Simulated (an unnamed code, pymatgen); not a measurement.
**Diffraction from SnCl3 with vacancies on the Sn site 1**

Space group Pm-3m (no. 221), a = 5.1682 Å.

| site | atom | x | y | z |
| --- | --- | --- | --- | --- |
| 1a | Sn | 0 | 0 | 0 |
| 3d | Cl | 0 | 1/2 | 0 |

The structure is made up (other elements in a known structure type) and was relaxed with DFT (r2SCAN) in that symmetry; it need not be stable.

The pattern is calculated, not measured: kinematic powder X-ray diffraction, neutral independent atoms without anomalous dispersion, Lorentz-polarisation factor of an unpolarised beam without monochromator (pymatgen; no thermal factor). The library's third form-factor coefficient of Sn was corrected from 2.118 to 2.78.

Radiation: X-rays of λ = 0.6887 Å; lines of intensity 0.1 or more. Sites are counted in the order of the table. The series: vacancies on the Sn site 1. At x = 0.2 the mixed sites hold 0.8 Sn (multiplicity 1), and the other members scale with x.

Line positions don't change along the series; relative intensities do. Lines of equal d are named together, the strongest family first.

```
2θ (°)      hkl  x = 0   0.05    0.2
  7.64      100  100.0  100.0  100.0
 10.81      110   23.5   21.8   16.2
 13.25      111    0.1   <0.1    0.4
 15.32      200   38.2   39.1   42.4
 17.14      210   52.7   52.6   52.2
 18.79      211   12.5   11.7    8.9
 21.73      220   27.5   28.1   30.2
 23.06  221+300   27.9   27.8   27.4
 24.33      310    6.1    5.8    4.5
 25.53      311    0.3    0.2   <0.1
 26.69      222    9.7    9.9   10.6
 27.80      320   12.5   12.5   12.3
 28.87      321    7.4    6.9    5.4
 30.91      400    4.5    4.6    5.0
 31.89  410+322   16.2   16.1   15.9
 32.84  411+330    3.6    3.4    2.7
 33.77      331    0.1   <0.1   <0.1
 34.67      420   12.5   12.8   13.7
 35.56      421   11.3   11.3   11.2
 36.42      332    1.7    1.6    1.2
 38.10      422    9.2    9.4   10.1
 38.92  430+500    5.2    5.2    5.1
 39.72  431+510    3.8    3.5    2.8
```

Among lines that reach an intensity of 2 and stay in both lists, at x = 0.2 200 rises most in proportion (38.2 to 42.4) and 110 falls most (23.5 to 16.2). Each list is scaled to its own strongest line, so a change of that line moves all others; ratios of lines are what counts.

Q: Read x from I(200) = 40.11, I(110) = 20.00.

The ratio I(200)/I(110) runs 1.628 at 0, 1.797 at 0.05, 2.609 at 0.2. The sample's 2.006 interpolates to 0.094 on a logarithmic scale of the ratio; the value used was 0.1.

The same ends with neutrons of λ = 1.594 Å (isotropic B of 1.16 Å² (Sn) and 1.55 Å² (Cl)), 2θ from 0° to 90°, the lines of either list (24 at most); a dash means under 0.1:

| 2θ (°) | hkl | x = 0 | 0.2 |
| --- | --- | --- | --- |
| 17.74 | 100 | 85.7 | 78.2 |
| 25.19 | 110 | 3.7 | 7.5 |
| 30.98 | 111 | 74.0 | 88.9 |
| 35.93 | 200 | 100.0 | 100.0 |
| 40.34 | 210 | 65.0 | 59.2 |
| 44.39 | 211 | 2.2 | 4.6 |
| 51.72 | 220 | 94.6 | 94.5 |
| 55.11 | 221+300 | 43.0 | 39.2 |
| 58.37 | 310 | 1.2 | 2.5 |
| 61.52 | 311 | 53.0 | 63.8 |
| 64.58 | 222 | 40.1 | 40.0 |
| 67.56 | 320 | 22.9 | 20.8 |
| 70.48 | 321 | 1.5 | 3.3 |
| 76.17 | 400 | 21.7 | 21.6 |
| 78.96 | 410+322 | 34.0 | 30.9 |
| 81.73 | 411+330 | 0.8 | 1.8 |
| 84.47 | 331 | 27.7 | 33.6 |
| 87.20 | 420 | 67.5 | 67.3 |
| 89.93 | 421 | 27.1 | 24.5 |

Wall times in the study that this comes from, which may hold more runs than are used here (SnCl3), all on 4 threads of Arm Neoverse V1, shared host:

| program | run | level | atoms | k-mesh | cutoff | runs | wall time |
| --- | --- | --- | --- | --- | --- | --- | --- |
| pymatgen | X-ray powder pattern | – | – | – | – | 3 | 1.5 s each |
| pymatgen | neutron powder pattern | – | – | – | – | 2 | 1.5 s each |
| unnamed code | cell relaxation | r2SCAN | 4 | 5×5×5 | 500 eV | 1 | 7.1 s |

[Logs are printed without paths, hosts, clocks, repeated set-up lines and the standing remarks that a program may print on its own settings, such as how far it seeks lower states.]

[A formula made up here can match a known compound.]
